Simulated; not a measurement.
## Straining H2CClF (P2_1): density functionals against G0W0

Wanted: gap changes of H2CClF (P2_1) under several strains (per length; ions relaxed at each).

Main program and level: unnamed code; a semilocal functional, HSE06 and G0W0, plane waves, PAW.

This is a report of a sequence of runs, with most program output left out.

## 1. Set-up

It takes space group P2_1 (No. 4, monoclinic). The conventional cell has a = 5.021 Å, b = 4.148 Å, c = 6.768 Å, α = 90.00°, β = 108.21°, γ = 90.00°. Nearest to H lie 1 C at 1.10 Å. Nearest to H lie 1 C at 1.08 Å. Nearest to C lie 2 H at 1.08 to 1.10 Å and 1 F at 1.37 Å and 1 Cl at 1.79 Å. Nearest to Cl lie 1 C at 1.79 Å. Nearest to F lie 1 C at 1.37 Å. Farther neighbours and most contacts between anions are not listed.

The start is a cell from the Crystallography Open Database.

## 2. Unstrained: relaxing the ions

A relaxation at this level of theory: leftover forces would pass straight into the levels.

This step: DFT, PBE, plane waves, PAW; PAW set soft_1.

Contents of input.yaml:

```yaml
crystal:
  lattice:
    - [5.0206, 0.0, 0.0]
    - [0.0, 4.1477, 0.0]
    - [-2.1143188253, 0.0, 6.4288463713]
  atoms:
    - { symbol: H, position: [0.292, 0.3911, 0.15] }
    - { symbol: H, position: [0.708, 0.8911, 0.85] }
    - { symbol: H, position: [0.572, 0.106, 0.265] }
    - { symbol: H, position: [0.428, 0.606, 0.735] }
    - { symbol: C, position: [0.3506, 0.1398, 0.1916] }
    - { symbol: C, position: [0.6494, 0.6398, 0.8084] }
    - { symbol: Cl, position: [0.1699, 0.0061, 0.3661] }
    - { symbol: Cl, position: [0.8301, 0.5061, 0.6339] }
    - { symbol: F, position: [0.2628, 0.9575, 0.014] }
    - { symbol: F, position: [0.7372, 0.4575, 0.986] }
kpoints:
  mp_grid: { grid: [4, 6, 4] }
hamiltonian:
  xc: pbe
  pseudopotentials: { kind: paw, paw: { folder: soft_1 } }
scf:
  occupations: { method: fermi_dirac, width: 0.02 }
relax:
  f_tol: 0.02
  max_steps: 60
```

Command:

```sh
$ dft run input.yaml --threads 2 --pin off --max-ram 92160MiB --backend cuda --events-out ev --progress --plain --runs-dir out --devices 1 --max-vram 13GiB
```

Run time: 9.7 s. Hardware: 1 × NVIDIA H100 80GB HBM3 (shared by 6 runs) with 2 threads of AMD EPYC 7R13 (Zen 3), shared host; peak memory 0.97 GiB.

The steps of the relaxation:

| step | energy less that of the first step (eV) | largest force component (eV/Å) |
| --- | --- | --- |
| 1 | 0.0000 | 0.6238 |
| 2 | -0.0098 | 0.1456 |
| 3 | -0.0206 | 0.1196 |
| 4 | -0.0215 | 0.0705 |
| 5 | -0.0196 | 0.1826 |
| 6 | -0.0219 | 0.0113 |

Relaxation step 5 was tried and not accepted.

The run keeps the 2 symmetry operations that it works with, so distortions that break them were not tested.

The atoms that moved most (Å):

| atom | dx | dy | dz | length |
| --- | --- | --- | --- | --- |
| H2 | 0.045 | 0.002 | -0.035 | 0.057 |
| H1 | -0.045 | 0.002 | 0.035 | 0.057 |
| H4 | 0.019 | 0.008 | -0.038 | 0.043 |
| H3 | -0.019 | 0.008 | 0.038 | 0.043 |
| C5 | -0.029 | 0.004 | 0.017 | 0.034 |
| C6 | 0.029 | 0.004 | -0.017 | 0.034 |
| Cl7 | -0.022 | -0.015 | 0.014 | 0.030 |
| Cl8 | 0.022 | -0.015 | -0.014 | 0.030 |

Final coordinates:

```cif
data_structure
_symmetry_space_group_name_H-M 'P 1'
_symmetry_Int_Tables_number 1
_cell_length_a 5.0206
_cell_length_b 4.1477
_cell_length_c 6.7676
_cell_angle_alpha 90.000
_cell_angle_beta 108.205
_cell_angle_gamma 90.000
_cell_volume 133.87
loop_
_atom_site_label
_atom_site_type_symbol
_atom_site_fract_x
_atom_site_fract_y
_atom_site_fract_z
_atom_site_occupancy
H1 H 0.28530 0.39148 0.15539 1
H2 H 0.71470 0.89148 0.84461 1
H3 H 0.57077 0.10786 0.27085 1
H4 H 0.42923 0.60786 0.72915 1
C5 C 0.34603 0.14081 0.19431 1
C6 C 0.65397 0.64081 0.80569 1
Cl7 Cl 0.16636 0.00248 0.36828 1
Cl8 Cl 0.83364 0.50248 0.63172 1
F9 F 0.26439 0.95787 0.01487 1
F10 F 0.73561 0.45787 0.98513 1
```

## 3. Unstrained: relaxing the ions

Contents of input.yaml:

```yaml
crystal:
  lattice:
    - [5.0206, 0.0, 0.0]
    - [0.0, 4.1477, 0.0]
    - [-2.1143188253, 0.0, 6.4288463713]
  atoms:
    - { symbol: H, position: [0.2852960594, 0.3914791351, 0.1553943381] }
    - { symbol: H, position: [0.7147039406, 0.8914791351, 0.8446056619] }
    - { symbol: H, position: [0.5707653094, 0.1078566959, 0.2708502709] }
    - { symbol: H, position: [0.4292346906, 0.6078566959, 0.7291497291] }
    - { symbol: C, position: [0.3460283809, 0.1408088981, 0.1943138297] }
    - { symbol: C, position: [0.6539716191, 0.6408088981, 0.8056861703] }
    - { symbol: Cl, position: [0.1663619786, 0.0024810456, 0.3682784982] }
    - { symbol: Cl, position: [0.8336380214, 0.5024810456, 0.6317215018] }
    - { symbol: F, position: [0.264389849, 0.9578742253, 0.0148699962] }
    - { symbol: F, position: [0.735610151, 0.4578742253, 0.9851300038] }
kpoints:
  mp_grid: { grid: [4, 6, 4] }
hamiltonian:
  xc: pbe
  pseudopotentials: { kind: paw, paw: { folder: soft_1 } }
scf:
  occupations: { method: fermi_dirac, width: 0.02 }
relax:
  f_tol: 0.01
```

It took 8 s on 1 × NVIDIA H100 80GB HBM3 (shared by 6 runs) with 2 threads; peak memory 0.97 GiB.

No atom moved by 0.005 Å in the relaxation.

## 4. Unstrained: PBE

Contents of input.yaml:

```yaml
crystal:
  lattice:
    - [5.0206, 0.0, 0.0]
    - [0.0, 4.1477, 0.0]
    - [-2.1143188253, 0.0, 6.4288463713]
  atoms:
    - { symbol: H, position: [0.2844599812, 0.3914798997, 0.1554950368] }
    - { symbol: H, position: [0.7155400188, 0.8914798997, 0.8445049632] }
    - { symbol: H, position: [0.5703338241, 0.1082810285, 0.2707739686] }
    - { symbol: H, position: [0.4296661759, 0.6082810285, 0.7292260314] }
    - { symbol: C, position: [0.3455803542, 0.1409108762, 0.1943099806] }
    - { symbol: C, position: [0.6544196458, 0.6409108762, 0.8056900194] }
    - { symbol: Cl, position: [0.1664256036, 0.0017027134, 0.3683328175] }
    - { symbol: Cl, position: [0.8335743964, 0.5017027134, 0.6316671825] }
    - { symbol: F, position: [0.2641107679, 0.9581254822, 0.0147867764] }
    - { symbol: F, position: [0.7358892321, 0.4581254822, 0.9852132236] }
kpoints:
  mp_grid: { grid: [6, 6, 4] }
  band_path:
    path:
      - [0.0, 0.0, 0.0]
      - [0.0, 0.5, 0.0]
      - [0.0, 0.5, 0.5]
      - [0.0, 0.0, 0.5]
      - [-0.5, 0.0, 0.5]
      - [-0.5, 0.5, 0.5]
      - [-0.5, 0.5, 0.0]
      - [-0.5, 0.0, 0.0]
      - [-0.5, 0.45, 0.0]
    npoints: 1
hamiltonian:
  xc: pbe
  pseudopotentials: { kind: paw, paw: { folder: soft_1 } }
scf:
  occupations: { method: fermi_dirac, width: 0.02 }
  n_extra_bands: 7
output:
  eigenvalues: true
  forces: true
  stress: true
```

It took 5.5 s on 1 × NVIDIA H100 80GB HBM3 (shared by 6 runs) with 2 threads; peak memory 0.94 GiB; 4.5 s of CPU time.

Numbers from this step:

```
pressure             : 1.333 GPa
gap                  : 5.996 eV
valence top at       : k = (-0.500, 0.450, 0.000)
conduction bottom at : Y_2
least direct gap     : 6.048 eV
```

The gap is indirect, with the least direct gap 0.05 eV higher.

## 5. Unstrained: G0W0

Now the one-shot GW correction: screening in the RPA, then the self-energy of the levels asked for. This step takes PAW set soft_1 files.

This step: G0W0 on PBE, plane waves, PAW; PAW set soft_1.

input.yaml, the sections that differ from step 4:

```yaml
kpoints:
  mp_grid: { grid: [4, 4, 2] }
scf:
  occupations: { method: fixed }
gw:
  n_empty_bands: 503
  ecut_chi: 140
  qp_bands: [v3, c3]
  qp_kpoints: band_edges
  screening: { model: contour_deformation }
# crystal, hamiltonian: as in step 4
# output: removed
```

It took 38 s on 1 × NVIDIA H100 80GB HBM3 (shared by 6 runs) with 2 threads; peak memory 2.1 GiB; 56 s of CPU time.

This step gave:

* bands summed: 523
* RPA ε∞ on this mesh (eigenvalues): 1.998, 2.024, 2.345
* plane waves in the screening matrix: 505
* q-points in the mesh: 32
* G0W0 gap on the mesh: 10.02 eV
* k of the valence top: -0.5, -0.5, 0
* k of the conduction bottom: -0.5, 0, 0
* starting gap on the mesh: 5.999 eV
* Z at the valence top: 0.8163
* Z at the conduction bottom: 0.8360
* least direct G0W0 gap on the computed points: 10.07 eV

The gap on the mesh goes from 6.00 eV to 10.02 eV, a correction of +4.02 eV. Between the two edge states, bare exchange in place of the xc potential would open the gap by 10.41 eV, and correlation takes back 6.39 eV.

## 6. Unstrained: HSE06

The screened hybrid is the usual rung above semilocal functionals: a quarter of exact exchange, cut off beyond a few ångström.

This step: DFT, HSE06, plane waves, PAW; PAW set soft_1.

Changes to input.yaml since step 5:

```diff
@@ -18,4 +18,16 @@
   mp_grid: { grid: [4, 4, 2] }
+  band_path:
+    path:
+      - [0.0, 0.0, 0.0]
+      - [0.0, 0.5, 0.0]
+      - [0.0, 0.5, 0.5]
+      - [0.0, 0.0, 0.5]
+      - [-0.5, 0.0, 0.5]
+      - [-0.5, 0.5, 0.5]
+      - [-0.5, 0.5, 0.0]
+      - [-0.5, 0.0, 0.0]
+      - [-0.5, 0.45, 0.0]
+    npoints: 1
 hamiltonian:
-  xc: pbe
+  xc: hse06
   pseudopotentials: { kind: paw, paw: { folder: soft_1 } }
@@ -23,7 +35,8 @@
   occupations: { method: fixed }
-gw:
-  n_empty_bands: 503
-  ecut_chi: 140
-  qp_bands: [v3, c3]
-  qp_kpoints: band_edges
-  screening: { model: contour_deformation }
+  n_extra_bands: 7
+output:
+  eigenvalues: true
+  write_density: true
+  write_potential: true
+  elf: true
+  volumetric_format: npy
```

It took 27 s on 1 × NVIDIA H100 80GB HBM3 (shared by 6 runs) with 2 threads; peak memory 1.3 GiB; 31 s of CPU time.

Numbers from this step:

```yaml
gap: 7.752 eV
valence_top_at: k = (-0.500, 0.450, 0.000)
conduction_bottom_at: Y_2
least_direct_gap: 7.784 eV
```

The gap stands +1.76 eV against PBE.

## 7. Hydrostatic -0.5 %: relaxing the ions

This step: DFT, PBE, plane waves, PAW; PAW set soft_1.

The cell differs from the one that the last finished run ended in (a 5.021 → 4.995 Å, b 4.148 → 4.127 Å, c 6.768 → 6.734 Å).

Contents of input.yaml:

```yaml
crystal:
  lattice:
    - [4.995497, 0.0, 0.0]
    - [0.0, 4.1269615, 0.0]
    - [-2.1037472312, 0.0, 6.3967021394]
  atoms:
    - { symbol: H, position: [0.2844599812, 0.3914798997, 0.1554950368] }
    - { symbol: H, position: [0.7155400188, 0.8914798997, 0.8445049632] }
    - { symbol: H, position: [0.5703338241, 0.1082810285, 0.2707739686] }
    - { symbol: H, position: [0.4296661759, 0.6082810285, 0.7292260314] }
    - { symbol: C, position: [0.3455803542, 0.1409108762, 0.1943099806] }
    - { symbol: C, position: [0.6544196458, 0.6409108762, 0.8056900194] }
    - { symbol: Cl, position: [0.1664256036, 0.0017027134, 0.3683328175] }
    - { symbol: Cl, position: [0.8335743964, 0.5017027134, 0.6316671825] }
    - { symbol: F, position: [0.2641107679, 0.9581254822, 0.0147867764] }
    - { symbol: F, position: [0.7358892321, 0.4581254822, 0.9852132236] }
kpoints:
  mp_grid: { grid: [4, 6, 4] }
hamiltonian:
  xc: pbe
  pseudopotentials: { kind: paw, paw: { folder: soft_1 } }
scf:
  occupations: { method: fermi_dirac, width: 0.02 }
relax:
  f_tol: 0.01
```

Wall time 9.6 s (1 × NVIDIA H100 80GB HBM3 (shared by 6 runs) with 2 threads); peak memory 0.97 GiB; 8.9 s of CPU time.

The steps of the relaxation:

| step | energy less that of the first step (eV) | largest force component (eV/Å) |
| --- | --- | --- |
| 1 | 0.0000 | 0.2398 |
| 2 | -0.0045 | 0.0941 |
| 3 | -0.0027 | 0.0509 |
| 4 | -0.0024 | 0.2268 |
| 5 | -0.0056 | 0.0034 |

Relaxation steps 3, 4 were tried and not accepted.

Forces are held to the 2 operations that the run works with; a distortion that breaks them can't arise in this run.

The atoms that moved most (Å):

| atom | dx | dy | dz | length |
| --- | --- | --- | --- | --- |
| F9 | -0.002 | 0.007 | -0.014 | 0.016 |
| F10 | 0.002 | 0.007 | 0.014 | 0.016 |
| H4 | -0.009 | -0.009 | 0.003 | 0.013 |
| H3 | 0.009 | -0.009 | -0.003 | 0.013 |
| H1 | 0.006 | 0.009 | 0.007 | 0.012 |
| H2 | -0.006 | 0.009 | -0.007 | 0.012 |
| Cl7 | -0.003 | -0.006 | 0.001 | 0.007 |
| Cl8 | 0.003 | -0.006 | -0.001 | 0.007 |

## 8. Hydrostatic -0.5 %: PBE

Contents of input.yaml:

```yaml
crystal:
  lattice:
    - [4.995497, 0.0, 0.0]
    - [0.0, 4.1269615, 0.0]
    - [-2.1037472312, 0.0, 6.3967021394]
  atoms:
    - { symbol: H, position: [0.2861142982, 0.3935428942, 0.1565139926] }
    - { symbol: H, position: [0.7138857018, 0.8935428942, 0.8434860074] }
    - { symbol: H, position: [0.5718836547, 0.1059810211, 0.2703670354] }
    - { symbol: H, position: [0.4281163453, 0.6059810211, 0.7296329646] }
    - { symbol: C, position: [0.3461729266, 0.141013924, 0.1940597987] }
    - { symbol: C, position: [0.6538270734, 0.641013924, 0.8059402013] }
    - { symbol: Cl, position: [0.1659346457, 0.0001759731, 0.368481587] }
    - { symbol: Cl, position: [0.8340653543, 0.5001759731, 0.631518413] }
    - { symbol: F, position: [0.2627279128, 0.9597861875, 0.0125823776] }
    - { symbol: F, position: [0.7372720872, 0.4597861875, 0.9874176224] }
kpoints:
  mp_grid: { grid: [6, 6, 4] }
  band_path:
    path:
      - [0.0, 0.0, 0.0]
      - [0.0, 0.5, 0.0]
      - [0.0, 0.5, 0.5]
      - [0.0, 0.0, 0.5]
      - [-0.5, 0.0, 0.5]
      - [-0.5, 0.5, 0.5]
      - [-0.5, 0.5, 0.0]
      - [-0.5, 0.0, 0.0]
      - [-0.5, 0.45, 0.0]
    npoints: 1
hamiltonian:
  xc: pbe
  pseudopotentials: { kind: paw, paw: { folder: soft_1 } }
scf:
  occupations: { method: fermi_dirac, width: 0.02 }
  n_extra_bands: 7
output:
  eigenvalues: true
  forces: true
  stress: true
  write_density: true
  write_potential: true
  elf: true
  volumetric_format: npy
```

Run time: 10 s. Hardware: 1 × NVIDIA H100 80GB HBM3 (shared by 6 runs) with 2 threads; peak memory 0.99 GiB; 6.4 s of CPU time.

This step gave:

```
pressure             : 1.491 GPa
gap                  : 6.000 eV
valence top at       : k = (-0.500, 0.450, 0.000)
conduction bottom at : Y_2
least direct gap     : 6.055 eV
```

The gap is indirect, with the least direct gap 0.06 eV higher.

## 9. Hydrostatic -0.5 %: G0W0

This step: G0W0 on PBE, plane waves, PAW; PAW set soft_1.

input.yaml, the sections that differ from step 8:

```yaml
kpoints:
  mp_grid: { grid: [4, 4, 2] }
scf:
  occupations: { method: fixed }
gw:
  n_empty_bands: 503
  ecut_chi: 140
  qp_bands: [v3, c3]
  qp_kpoints: band_edges
  screening: { model: contour_deformation }
# crystal, hamiltonian: as in step 8
# output: removed
```

The job ended after 31 s (1 × NVIDIA H100 80GB HBM3 (shared by 6 runs) with 2 threads; peak memory 2.1 GiB).

Numbers from this step:

```yaml
bands_summed: 523
rpa_eps_infinity_on_this_mesh_eigenvalues: 2.018, 2.044, 2.372
plane_waves_in_the_screening_matrix: 491
g0w0_gap_on_the_mesh: 9.996 eV
k_of_the_valence_top: -0.5, -0.5, 0
k_of_the_conduction_bottom: -0.5, 0, 0
starting_gap_on_the_mesh: 6.003 eV
least_direct_g0w0_gap_on_the_computed_points: 10.05 eV
```

The gap on the mesh goes from 6.00 eV to 10.00 eV, a correction of +3.99 eV. Between the two edge states, bare exchange in place of the xc potential would open the gap by 10.43 eV, and correlation takes back 6.43 eV.

## 10. Hydrostatic -0.5 %: HSE06

This step: DFT, HSE06, plane waves, PAW; PAW set soft_1.

Changes to input.yaml since step 9:

```diff
@@ -18,4 +18,16 @@
   mp_grid: { grid: [4, 4, 2] }
+  band_path:
+    path:
+      - [0.0, 0.0, 0.0]
+      - [0.0, 0.5, 0.0]
+      - [0.0, 0.5, 0.5]
+      - [0.0, 0.0, 0.5]
+      - [-0.5, 0.0, 0.5]
+      - [-0.5, 0.5, 0.5]
+      - [-0.5, 0.5, 0.0]
+      - [-0.5, 0.0, 0.0]
+      - [-0.5, 0.45, 0.0]
+    npoints: 1
 hamiltonian:
-  xc: pbe
+  xc: hse06
   pseudopotentials: { kind: paw, paw: { folder: soft_1 } }
@@ -23,7 +35,8 @@
   occupations: { method: fixed }
-gw:
-  n_empty_bands: 503
-  ecut_chi: 140
-  qp_bands: [v3, c3]
-  qp_kpoints: band_edges
-  screening: { model: contour_deformation }
+  n_extra_bands: 7
+output:
+  eigenvalues: true
+  write_density: true
+  write_potential: true
+  elf: true
+  volumetric_format: npy
```

Elapsed: 22 s, on 1 × NVIDIA H100 80GB HBM3 (shared by 6 runs) with 2 threads; peak memory 1.3 GiB.

This step gave:

```
gap                  : 7.759 eV
valence top at       : k = (-0.500, 0.450, 0.000)
conduction bottom at : Y_2
least direct gap     : 7.794 eV
```

The gap stands +1.76 eV against PBE.

## 11. Hydrostatic +1.5 %: relaxing the ions

This step: DFT, PBE, plane waves, PAW; PAW set soft_1.

The cell differs from the one that the last finished run ended in (a 4.995 → 5.096 Å, b 4.127 → 4.210 Å, c 6.734 → 6.869 Å).

Contents of input.yaml:

```yaml
crystal:
  lattice:
    - [5.095909, 0.0, 0.0]
    - [0.0, 4.2099155, 0.0]
    - [-2.1460336077, 0.0, 6.5252790669]
  atoms:
    - { symbol: H, position: [0.2844599812, 0.3914798997, 0.1554950368] }
    - { symbol: H, position: [0.7155400188, 0.8914798997, 0.8445049632] }
    - { symbol: H, position: [0.5703338241, 0.1082810285, 0.2707739686] }
    - { symbol: H, position: [0.4296661759, 0.6082810285, 0.7292260314] }
    - { symbol: C, position: [0.3455803542, 0.1409108762, 0.1943099806] }
    - { symbol: C, position: [0.6544196458, 0.6409108762, 0.8056900194] }
    - { symbol: Cl, position: [0.1664256036, 0.0017027134, 0.3683328175] }
    - { symbol: Cl, position: [0.8335743964, 0.5017027134, 0.6316671825] }
    - { symbol: F, position: [0.2641107679, 0.9581254822, 0.0147867764] }
    - { symbol: F, position: [0.7358892321, 0.4581254822, 0.9852132236] }
kpoints:
  mp_grid: { grid: [4, 6, 4] }
hamiltonian:
  xc: pbe
  pseudopotentials: { kind: paw, paw: { folder: soft_1 } }
scf:
  occupations: { method: fermi_dirac, width: 0.02 }
relax:
  f_tol: 0.01
```

Wall time 11 s (1 × NVIDIA H100 80GB HBM3 (shared by 6 runs) with 2 threads); peak memory 1 GiB.

Relaxation path:

| step | energy less that of the first step (eV) | largest force component (eV/Å) |
| --- | --- | --- |
| 1 | 0.0000 | 0.6372 |
| 2 | -0.0390 | 0.2645 |
| 3 | -0.0462 | 0.0665 |
| 4 | -0.0460 | 0.0514 |
| 5 | -0.0476 | 0.0163 |
| 6 | -0.0476 | 0.0080 |

Relaxation step 4 was tried and not accepted.

Forces are held to the 2 operations that the run works with; a distortion that breaks them can't arise in this run.

The atoms that moved most (Å):

| atom | dx | dy | dz | length |
| --- | --- | --- | --- | --- |
| H4 | 0.035 | 0.035 | -0.008 | 0.050 |
| H3 | -0.035 | 0.035 | 0.008 | 0.050 |
| H2 | 0.032 | -0.028 | 0.027 | 0.050 |
| H1 | -0.032 | -0.028 | -0.027 | 0.050 |
| F10 | -0.011 | -0.022 | -0.040 | 0.047 |
| F9 | 0.011 | -0.022 | 0.040 | 0.047 |
| Cl7 | 0.000 | 0.015 | -0.011 | 0.019 |
| Cl8 | 0.000 | 0.015 | 0.011 | 0.019 |

The relaxed structure:

```cif
data_structure
_symmetry_space_group_name_H-M 'P 1'
_symmetry_Int_Tables_number 1
_cell_length_a 5.0959
_cell_length_b 4.2099
_cell_length_c 6.8691
_cell_angle_alpha 90.000
_cell_angle_beta 108.205
_cell_angle_gamma 90.000
_cell_volume 139.99
loop_
_atom_site_label
_atom_site_type_symbol
_atom_site_fract_x
_atom_site_fract_y
_atom_site_fract_z
_atom_site_occupancy
H1 H 0.27651 0.38489 0.15142 1
H2 H 0.72349 0.88489 0.84858 1
H3 H 0.56402 0.11660 0.27197 1
H4 H 0.43598 0.61660 0.72803 1
C5 C 0.34219 0.14079 0.19452 1
C6 C 0.65781 0.64079 0.80548 1
Cl7 Cl 0.16574 0.00531 0.36661 1
Cl8 Cl 0.83426 0.50531 0.63339 1
F9 F 0.26879 0.95291 0.02097 1
F10 F 0.73121 0.45291 0.97903 1
```

(Part 1 of 3 ends here.)

[Paths, hosts, dates, memory and timing lines, banners, echoed tables and standing remarks are left out of the program output.]

[Logs are printed without paths, hosts, clocks, repeated set-up lines and the standing remarks that a program may print on its own settings, such as how far it seeks lower states.]

[Runs of the session that timed out or met a known fault of the program may be left out.]

[Cells called generated may have been cut or substituted from an entry of the Crystallography Open Database or the Materials Project.]

[Hosts, paths, dates, database ids (printed as entryN), source tags and the programs' standing remarks are cut or masked in the printed files.]
